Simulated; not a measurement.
## Structural relaxation of random alloy of the monolayer 2H MoS2-WS2 line, x = 0.24 (75 atoms)

Aim: bring random alloy of the monolayer 2H MoS2-WS2 line, x = 0.24 (75 atoms) to a nearby minimum of the energy and see what moves.

Calculated with an electronic-structure code; Kohn-Sham DFT, PBE, PAW (set soft_2), plane waves.

### 1. The structure

The cell holds 75 atoms: 19 Mo, 50 S and 6 W. Cell: a = 15.900 Å, b = 15.900 Å, c = 18.500 Å, α = 90.0°, β = 90.0°, γ = 120.0°. It derives from MoS2 (monolayer 2H MoS2-WS2) and WS2, repeated 5×5×1. Monolayer 2H MoS2-WS2: 75 atoms, 6 of 25 Mo sites given to W at random, cell and internal coordinates interpolated linearly between the end members (Vegard's rule); not relaxed, displaced by a Gaussian of 0.02 Å. Lattice constants are starting values near those of PBE. Vacuum lies along c.

Before any run, some limits are plain. The host structure and its lattice constant were typed by rule, without a check against the phase diagram. Only the Γ point is sampled in the main run, in a cell whose shortest periodic width is 14 Å. The levels lack spin–orbit coupling, which is large for the heavy elements here.

### 2. Single point at the start

A single point comes first, to see the forces before anything moves.

Input file input.yaml:

```yaml
crystal:
  lattice:
    - [15.9, 0.0, 0.0]
    - [-7.95, 13.7698, 0.0]
    - [0.0, 0.0, 18.5]
  atoms:
    - { symbol: Mo, position: [0.0016, 0.99911, 0.49943] }
    - { symbol: S, position: [0.13261, 0.06792, 0.58217] }
    - { symbol: S, position: [0.13498, 0.06556, 0.41568] }
    - { symbol: Mo, position: [0.00075, 0.20212, 0.49777] }
    - { symbol: S, position: [0.13265, 0.26611, 0.58589] }
    - { symbol: S, position: [0.13182, 0.26642, 0.41439] }
    - { symbol: Mo, position: [0.00048, 0.40085, 0.49881] }
    - { symbol: S, position: [0.13543, 0.46798, 0.58521] }
    - { symbol: S, position: [0.13397, 0.46567, 0.4152] }
    - { symbol: Mo, position: [0.99863, 0.59961, 0.50057] }
    - { symbol: S, position: [0.13218, 0.66609, 0.58392] }
    - { symbol: S, position: [0.13178, 0.66569, 0.41532] }
    - { symbol: W, position: [0.99876, 0.80034, 0.50179] }
    - { symbol: S, position: [0.13413, 0.86639, 0.5837] }
    - { symbol: S, position: [0.13362, 0.86912, 0.41539] }
    - { symbol: Mo, position: [0.19934, 0.00028, 0.50227] }
    - { symbol: S, position: [0.33393, 0.06756, 0.58499] }
    - { symbol: S, position: [0.33206, 0.06501, 0.41496] }
    - { symbol: Mo, position: [0.20016, 0.20085, 0.50091] }
    - { symbol: S, position: [0.33471, 0.26708, 0.58562] }
    - { symbol: S, position: [0.33329, 0.26849, 0.41589] }
    - { symbol: Mo, position: [0.19998, 0.40071, 0.49992] }
    - { symbol: S, position: [0.33586, 0.46887, 0.58702] }
    - { symbol: S, position: [0.33053, 0.46457, 0.41479] }
    - { symbol: Mo, position: [0.20084, 0.60127, 0.50034] }
    - { symbol: S, position: [0.33057, 0.66622, 0.58556] }
    - { symbol: S, position: [0.33418, 0.66777, 0.4151] }
    - { symbol: W, position: [0.19988, 0.80027, 0.50044] }
    - { symbol: S, position: [0.33367, 0.86684, 0.58394] }
    - { symbol: S, position: [0.3339, 0.86684, 0.41656] }
    - { symbol: Mo, position: [0.40164, 0.00027, 0.49959] }
    - { symbol: S, position: [0.53284, 0.06728, 0.58475] }
    - { symbol: S, position: [0.53293, 0.06673, 0.41467] }
    - { symbol: W, position: [0.40055, 0.19935, 0.50132] }
    - { symbol: S, position: [0.53427, 0.26753, 0.58348] }
    - { symbol: S, position: [0.53408, 0.26774, 0.41431] }
    - { symbol: Mo, position: [0.39969, 0.40005, 0.49852] }
    - { symbol: S, position: [0.53434, 0.4679, 0.58373] }
    - { symbol: S, position: [0.53282, 0.46476, 0.4153] }
    - { symbol: Mo, position: [0.39878, 0.60163, 0.50044] }
    - { symbol: S, position: [0.53274, 0.66554, 0.58604] }
    - { symbol: S, position: [0.53446, 0.66397, 0.41667] }
    - { symbol: Mo, position: [0.40229, 0.80049, 0.4987] }
    - { symbol: S, position: [0.53429, 0.8664, 0.58401] }
    - { symbol: S, position: [0.53219, 0.86747, 0.41619] }
    - { symbol: Mo, position: [0.59959, 0.00076, 0.49876] }
    - { symbol: S, position: [0.73438, 0.06673, 0.58446] }
    - { symbol: S, position: [0.73384, 0.06793, 0.41615] }
    - { symbol: Mo, position: [0.60077, 0.2002, 0.50008] }
    - { symbol: S, position: [0.73428, 0.267, 0.5854] }
    - { symbol: S, position: [0.73118, 0.26313, 0.41646] }
    - { symbol: Mo, position: [0.60307, 0.40064, 0.49989] }
    - { symbol: S, position: [0.73308, 0.46649, 0.58468] }
    - { symbol: S, position: [0.73155, 0.46592, 0.41426] }
    - { symbol: Mo, position: [0.6001, 0.59957, 0.50054] }
    - { symbol: S, position: [0.73383, 0.6681, 0.58489] }
    - { symbol: S, position: [0.73471, 0.66391, 0.41464] }
    - { symbol: Mo, position: [0.60297, 0.80367, 0.49973] }
    - { symbol: S, position: [0.73322, 0.86634, 0.5861] }
    - { symbol: S, position: [0.73347, 0.86765, 0.41499] }
    - { symbol: Mo, position: [0.79863, 0.00046, 0.50054] }
    - { symbol: S, position: [0.93488, 0.06651, 0.58399] }
    - { symbol: S, position: [0.93422, 0.06702, 0.41564] }
    - { symbol: W, position: [0.80075, 0.20169, 0.5004] }
    - { symbol: S, position: [0.93654, 0.26828, 0.58537] }
    - { symbol: S, position: [0.93172, 0.26754, 0.41579] }
    - { symbol: W, position: [0.80178, 0.40152, 0.49957] }
    - { symbol: S, position: [0.93396, 0.46585, 0.58678] }
    - { symbol: S, position: [0.93038, 0.46411, 0.41355] }
    - { symbol: Mo, position: [0.79807, 0.59837, 0.50211] }
    - { symbol: S, position: [0.93195, 0.66472, 0.58587] }
    - { symbol: S, position: [0.9317, 0.66487, 0.41628] }
    - { symbol: W, position: [0.80047, 0.79937, 0.50152] }
    - { symbol: S, position: [0.93467, 0.86902, 0.58521] }
    - { symbol: S, position: [0.93537, 0.86683, 0.41402] }
kpoints:
  mp_grid: { grid: [1, 1, 1] }
hamiltonian:
  xc: pbe
scf:
  occupations: { method: fermi_dirac, width: 0.025 }
output:
  forces: true
```

Command:

```sh
> dft run input.yaml --threads 9 --pin off --max-ram 76800MiB --backend cuda --events-out ev --progress --plain --runs-dir out
```

Numbers of over 12 decimals in the logs are rounded to 6 here.

Log:

```text
Engine: dft, x86_64-unknown-linux-gnu
Pseudopotentials: kind: paw
Pseudopotential: Mo, paw, valence charge 14, recommended cutoff 420 eV (normal), Mo.paw
Pseudopotential: S, paw, valence charge 6, recommended cutoff 420 eV (normal), S.paw
Pseudopotential: W, paw, valence charge 14, recommended cutoff 420 eV (normal), W.paw
Functional definition: PBE
  parameter kappa = 0.804
  parameter beta = 0.066725
  exchange = pbe_x(kappa = kappa, mu = beta*pi^2/3)
  correlation = pbe_c(beta = beta)
device memory: the entry about to start is reckoned to put 6.8 GiB on a device that reports 78.6 GiB free
GPU FFT provider: cuFFT
GPU libraries: cuBLAS 13.8.2, cuFFT 12.4.0, cuSOLVER 12.3.4
Crystal: 75 atoms, lattice volume = 4050.387 Å³
Basis set: ecut = 420 eV, 79165 PW (Γ), exchange–correlation on 216×216×250 points (8 copies of the dense FFT grid, shifted against one another)
Bands: 400, of which v1, the nominal top of the filled ones, is band 325 counted from 1 (324 counted from 0)
Symmetry: 1 space group operations
Space group: P1 (ITA 1), of the structure as read, at distance tolerance 1.6e-4 Å
k-points: 1
Non-local potential: Mo, projectors of the file, l = 0: 3, l = 1: 2, l = 2: 2, l = 3: 1
Non-local potential: S, projectors of the file, l = 0: 2, l = 1: 2, l = 2: 2
Non-local potential: W, projectors of the file, l = 0: 3, l = 1: 2, l = 2: 2, l = 3: 1
PAW form: soft (Blöchl's): semilocal exchange-correlation on the pseudo side does not see the compensation charge
PAW one-centre angular grid: Mo, 590 points (default); XC on 64 Gauss nodes
PAW one-centre angular grid: S, 110 points (default); XC on 64 Gauss nodes
PAW one-centre angular grid: W, 590 points (default); XC on 64 Gauss nodes
Initial density: superposition of atomic densities (neutral atoms: chi_scale 0, normalization atom), corrected by the library's trained network
Initial wavefunctions: pseudopotential atomic-orbital guess
GPU buffer pool allocated for 1458000 grid points (all kernels)
GPU transforms: local potential and band sums: pruned to the plane-wave sphere, on 108×108×125
Functional: x = pbe(κ = 0.804, μ = 0.219515), c = pbe(β = 0.066725)
SCF iter   1: F=—  HF=-201641.350536 eV  |F-HF|=—  |Δ(HF+E_count)|=         —  Δρ=3.30e-3  dr2=4.47e-1  ethr=1.77e-3  ⟨swp⟩=8.0  Hψ=1757  notcnv=0  defer=8
preconditioner: auto → Resta (q_TF=auto, 2.011 Å⁻¹)  ε∞=3.5  [insulator: Δε(μ)=1.933 eV  Ē_g=7.769 eV  σ=0.025 eV  W_gap=1.00  n_scr=538 (ndim 8)  ℏωp=12.4 eV  f_vac=0.638  D(μ)=0.00/eV (n_scr^D=0)  ε∞_Penn≈3.5  vacuum switching on, ρ_ref=4.4e-3 e/Å³]
SCF iter   2: F=—  HF=-201641.472547 eV  |F-HF|=—  |Δ(HF+E_count)|=   1.22e-1  Δρ=2.16e-3  dr2=3.53e-1  ethr=6.88e-5  ⟨swp⟩=4.0  Hψ=977  notcnv=0  defer=58
SCF iter   3: F=—  HF=-201641.472995 eV  |F-HF|=—  |Δ(HF+E_count)|=   4.47e-4  Δρ=1.40e-3  dr2=5.69e-2  ethr=5.43e-5  ⟨swp⟩=8.0  Hψ=545  notcnv=0  defer=36
automatic band count: iteration 3 solves 378 bands in place of 400: the levels show a gap, and the empty bands left out lie too high to hold charge; the band table lists the bands solved (type scf.n_extra_bands for more)
SCF iter   4: F=—  HF=-201641.513094 eV  |F-HF|=—  |Δ(HF+E_count)|=   4.01e-2  Δρ=7.51e-4  dr2=4.40e-2  ethr=8.76e-6  ⟨swp⟩=2.0  Hψ=581  notcnv=0  defer=34
SCF iter   5: F=—  HF=-201641.515055 eV  |F-HF|=—  |Δ(HF+E_count)|=   1.96e-3  Δρ=1.39e-4  dr2=1.37e-3  ethr=6.77e-6  ⟨swp⟩=2.0  Hψ=501  notcnv=0  defer=34
SCF iter   6: F=—  HF=-201641.513936 eV  |F-HF|=—  |Δ(HF+E_count)|=   1.12e-3  Δρ=7.07e-5  dr2=3.58e-4  ethr=2.10e-7  ⟨swp⟩=3.0  Hψ=570  notcnv=0  defer=34
SCF iter   7: F=—  HF=-201641.513933 eV  |F-HF|=—  |Δ(HF+E_count)|=   3.50e-6  Δρ=3.58e-5  dr2=1.28e-4  ethr=5.51e-8  ⟨swp⟩=2.0  Hψ=481  notcnv=0  defer=34
SCF iter   8: F=—  HF=-201641.513938 eV  |F-HF|=—  |Δ(HF+E_count)|=   5.26e-6  Δρ=2.56e-5  dr2=7.90e-5  ethr=1.98e-8  ⟨swp⟩=2.0  Hψ=519  notcnv=0  defer=34
SCF iter   9: F=—  HF=-201641.515893 eV  |F-HF|=—  |Δ(HF+E_count)|=   1.96e-3  Δρ=1.28e-5  dr2=8.57e-6  ethr=1.22e-8  ⟨swp⟩=2.0  Hψ=511  notcnv=0  defer=34
SCF iter  10: F=—  HF=-201641.515892 eV  |F-HF|=—  |Δ(HF+E_count)|=   6.76e-7  Δρ=5.93e-6  dr2=1.94e-6  ethr=1.32e-9  ⟨swp⟩=2.0  Hψ=477  notcnv=0  defer=34
SCF iter  11: F=—  HF=-201641.515893 eV  |F-HF|=—  |Δ(HF+E_count)|=   3.92e-7  Δρ=4.50e-6  dr2=2.65e-6  ethr=2.98e-10  ⟨swp⟩=3.0  Hψ=643  notcnv=0  defer=34
SCF iter  12: F=—  HF=-201641.515893 eV  |F-HF|=—  |Δ(HF+E_count)|=   3.17e-7  Δρ=1.44e-6  dr2=1.37e-7  ethr=2.98e-10  ⟨swp⟩=2.0  Hψ=518  notcnv=0  defer=34
SCF iter  13: F=-201641.515893 eV  HF=-201641.515893 eV  |F-HF|=2.64e-7  |Δ(HF+E_count)|=   1.83e-7  Δρ=8.61e-7  dr2=2.43e-8  ethr=1.54e-11  ⟨swp⟩=4.0  Hψ=1157  notcnv=0
SCF 1 converged in 13 iterations: F = -201641.515893 eV  dr2 = 2.43e-8
  greatest PAW one-centre occupation: 1.000 electrons in one spin orbital (limit 2), on the W atom at site 33 (counted from 0), in its partial waves of l = 0
SCF converged after 13 iterations
Free energy (F): -201641.515893 eV
Harris-Foulkes:  -201641.515893 eV  (|F-HF|=2.64e-7)
Internal energy: -201641.515893 eV  (E = F + TS)
E sigma→0 (E₀):  -201641.515893 eV
Fermi energy:    0.441273 eV
--- Per-component energies (eV) ---
  E_band       = -11169.169994
  E_kinetic    = 16435.374823
  E_local      = -356762.117509  (includes V_loc(G=0)·N_el)
  E_nonlocal   = 4126.127783
  E_hartree    = 169461.645580
  E_xc         = -9953.298424
  E_vxc        = -10169.540180  (∫ρ·V_xc dr)
  E_paw        = -142206.393783  (= ΣΔE_a)
  E_vpaw       = -3722.301199  (= ΣTr[D̂ρ^β])
  E_aug_tail   = 0.000476  (compensation charges beyond the density's cutoff)
  E_ewald      = 117257.145161
  E_smearing   = -0.000000  (= −TS)
  E_closure    = -0.000000  (closes the sum)
  Σ components = -201641.515893   (vs F -201641.515893, Δ=0.00e0)
--- Forces (eV/Å), atoms counted from 1 ---
  atom   1  Mo    -0.69635795     0.39197921    -0.34729240
  atom   2  S      0.11962138    -0.04772711     0.98834841
  atom   3  S     -0.15510753     0.32514672     0.01201492
  atom   4  Mo     0.18803807    -0.55887244     1.04760851
  atom   5  S     -0.08409580     0.20382966    -0.45790338
  atom   6  S      0.35160507     0.18183510     0.11531099
  atom   7  Mo    -0.00209481     0.13340018     0.70749293
  atom   8  S     -0.27390888    -0.08653501    -0.29662272
  atom   9  S     -0.16991419     0.34762425    -0.00631293
  atom  10  Mo     0.24373046    -0.45058221    -0.24710033
  atom  11  S      0.04166725     0.14439746     0.23428005
  atom  12  S      0.00732763     0.20800827     0.11279093
  atom  13  W      0.49128040    -0.46716421    -0.76264733
  atom  14  S     -0.23006989    -0.05626020     0.74475010
[...]
atom  74  S     -0.05486632    -0.26804614     0.27698730
  atom  75  S     -0.31862305    -0.26390529     0.39759290
  max |Σ_I F_I| component: 1.03e-5 eV/Å
```

Run time: 4 s. Hardware: 1 × NVIDIA H100 80GB HBM3 with 9 threads of AMD EPYC 7R13 (Zen 3), shared host; peak memory 1.7 GiB.

That memory is the host's; the program planned up to 6.8 GiB on the GPU.

Read from the output:

```
free energy            : -201641.5159 eV
free energy per atom   : -2688.5535 eV/atom
SCF cycles             : 13
r.m.s. force component : 0.3845 eV/Å
longest force          : 1.459 eV/Å
Fermi energy           : 0.4413 eV
```

The r.m.s. force component of 0.38 eV/Å sets the starting point.

Length of the force by element:

| element | coordination | atoms | mean length of the force (eV/Å) | spread | least | most |
| --- | --- | --- | --- | --- | --- | --- |
| Mo | all | 19 | 0.864 | 0.291 | 0.311 | 1.46 |
| S | all | 50 | 0.457 | 0.193 | 0.156 | 0.997 |
| W | all | 6 | 0.905 | 0.195 | 0.596 | 1.16 |

### 3. Relaxation

With the cell held, the atoms are moved downhill towards a nearby minimum.

input.yaml: that of step 2 with these lines changed.

```diff
@@ -15 +15,4 @@
   forces: true
+relax:
+  f_tol: 0.04
+  max_steps: 150
```

Log:

```text
[...]
GPU FFT provider: cuFFT
GPU libraries: cuBLAS 13.8.2, cuFFT 12.4.0, cuSOLVER 12.3.4
Crystal: 75 atoms, lattice volume = 4050.387 Å³
Basis set: ecut = 420 eV, 79165 PW (Γ), exchange–correlation on 216×216×250 points (8 copies of the dense FFT grid, shifted against one another)
Bands: 400, of which v1, the nominal top of the filled ones, is band 325 counted from 1 (324 counted from 0)
Symmetry: 1 space group operations
[...]
k-points: 1
[...]
GPU buffer pool allocated for 1458000 grid points (all kernels)
[...]
SCF iter   1: F=—  HF=-201641.350518 eV  |F-HF|=—  |Δ(HF+E_count)|=         —  Δρ=3.30e-3  dr2=4.47e-1  ethr=1.77e-3  ⟨swp⟩=8.0  Hψ=1757  notcnv=0  defer=8
[...]
SCF iter   9: F=-201641.515889 eV  HF=-201641.515893 eV  |F-HF|=3.99e-6  |Δ(HF+E_count)|=   8.34e-6  Δρ=1.27e-5  dr2=8.20e-6  ethr=6.15e-9  ⟨swp⟩=3.0  Hψ=1221  notcnv=0
SCF 1 converged in 9 iterations: F = -201641.515889 eV  dr2 = 8.20e-6
[...]
relax step   1: F+E_penalty+E_count = -201641.51588918 eV  Δ(F+E_penalty+E_count) = +0.000e0 eV  max|allowed force component| = 1.415e0 eV/Å  Δτ_max = 0.0000 Å  (9 SCF iters, dr2 threshold 4.00e-5 eV, accepted)
[...]
relax step   2: F+E_penalty+E_count = -201641.87336468 eV  Δ(F+E_penalty+E_count) = -3.575e-1 eV  max|allowed force component| = 7.137e-1 eV/Å  Δτ_max = 0.1128 Å  (8 SCF iters, dr2 threshold 1.00e-4 eV, accepted)
[...]
relax step   3: F+E_penalty+E_count = -201642.18408821 eV  Δ(F+E_penalty+E_count) = -3.107e-1 eV  max|allowed force component| = 3.514e-2 eV/Å  Δτ_max = 0.0581 Å  (7 SCF iters, dr2 threshold 3.18e-5 eV, accepted)
[...]
relax step   4: F+E_penalty+E_count = -201642.18410460 eV  Δ(F+E_penalty+E_count) = -1.639e-5 eV  max|allowed force component| = 3.542e-2 eV/Å  Δτ_max = 0.0000 Å  (6 SCF iters, accepted)
SCF converged after 6 iterations
Free energy (F): -201642.184105 eV
[...]
Internal energy: -201642.184105 eV  (E = F + TS)
E sigma→0 (E₀):  -201642.184105 eV
Fermi energy:    0.464384 eV
[...]
--- Forces (eV/Å), atoms counted from 1 ---
  atom   1  Mo     0.00320936     0.00962033    -0.01160490
  atom   2  S     -0.00421889     0.01144354     0.02125312
  atom   3  S     -0.00373088    -0.00055618     0.00056801
  atom   4  Mo     0.01422100     0.01148158    -0.00007639
  atom   5  S     -0.01855038    -0.00258404     0.01250042
  atom   6  S     -0.00964770    -0.00478205    -0.01538613
  atom   7  Mo    -0.02179476     0.01254945     0.00630597
  atom   8  S     -0.00561302     0.00406791    -0.00898996
  atom   9  S     -0.00121035     0.01093921    -0.00032298
  atom  10  Mo     0.00826706     0.00419081    -0.00443837
  atom  11  S     -0.00109372    -0.00875699     0.01392806
  atom  12  S      0.00011421    -0.00359121    -0.00517478
  atom  13  W      0.00449046    -0.03541837    -0.00885124
  atom  14  S      0.00661555    -0.00896593     0.00938464
[...]
atom  74  S     -0.00363343    -0.00998677     0.01527401
  atom  75  S     -0.00529179    -0.00529535    -0.01847535
  max |Σ_I F_I| component: 1.80e-5 eV/Å
--- Relaxed structure (4 steps of the walk, 4 accepted, 0 SCFs on fresh bases) ---
  F+E_penalty+E_count = -201642.18410460 eV   max|allowed force component| = 3.542e-2 eV/Å
  atoms:
    - { symbol: Mo, position: [0.000488353, 1.000577, 0.500069] }
    - { symbol: S, position: [0.133444, 0.066897, 0.584701] }
    - { symbol: S, position: [0.133505, 0.066954, 0.415343] }
    - { symbol: Mo, position: [0.000317098, 0.199787, 0.500104] }
[...]
- { symbol: S, position: [0.933543, 0.866756, 0.415368] }
```

It took 6.7 s on 1 × NVIDIA H100 80GB HBM3 with 9 threads; peak memory 1.8 GiB; 13 s of CPU time.

That memory is the host's; the program planned up to 6.8 GiB on the GPU.

Relaxation path:

| step | energy less that of the first step (eV) | largest force component (eV/Å) |
| --- | --- | --- |
| 1 | 0.0000 | 1.4146 |
| 2 | -0.3575 | 0.7137 |
| 3 | -0.6682 | 0.0351 |
| 4 | -0.6682 | 0.0354 |

The atoms that moved most (Å):

| atom | dx | dy | dz | length |
| --- | --- | --- | --- | --- |
| S57 | -0.044 | 0.042 | 0.014 | 0.062 |
| S42 | -0.041 | 0.038 | -0.023 | 0.061 |
| S69 | 0.027 | 0.039 | 0.036 | 0.059 |
| S23 | -0.021 | -0.032 | -0.045 | 0.059 |
| Mo58 | -0.020 | -0.051 | 0.007 | 0.056 |
| Mo4 | 0.012 | -0.032 | 0.043 | 0.055 |
| S51 | 0.008 | 0.050 | -0.016 | 0.053 |
| S2 | 0.021 | -0.014 | 0.047 | 0.053 |

The relaxation changed the energy by -8.91 meV/atom, and atoms moved by 0.034 Å r.m.s., 0.062 Å at most.

(Continued in part 2 of 3.)

[Logs are printed without paths, hosts, clocks, repeated set-up lines and the standing remarks that a program may print on its own settings, such as how far it seeks lower states.]

[Hosts, paths, dates, database ids (printed as entryN), source tags and the programs' standing remarks are cut or masked in the printed files.]
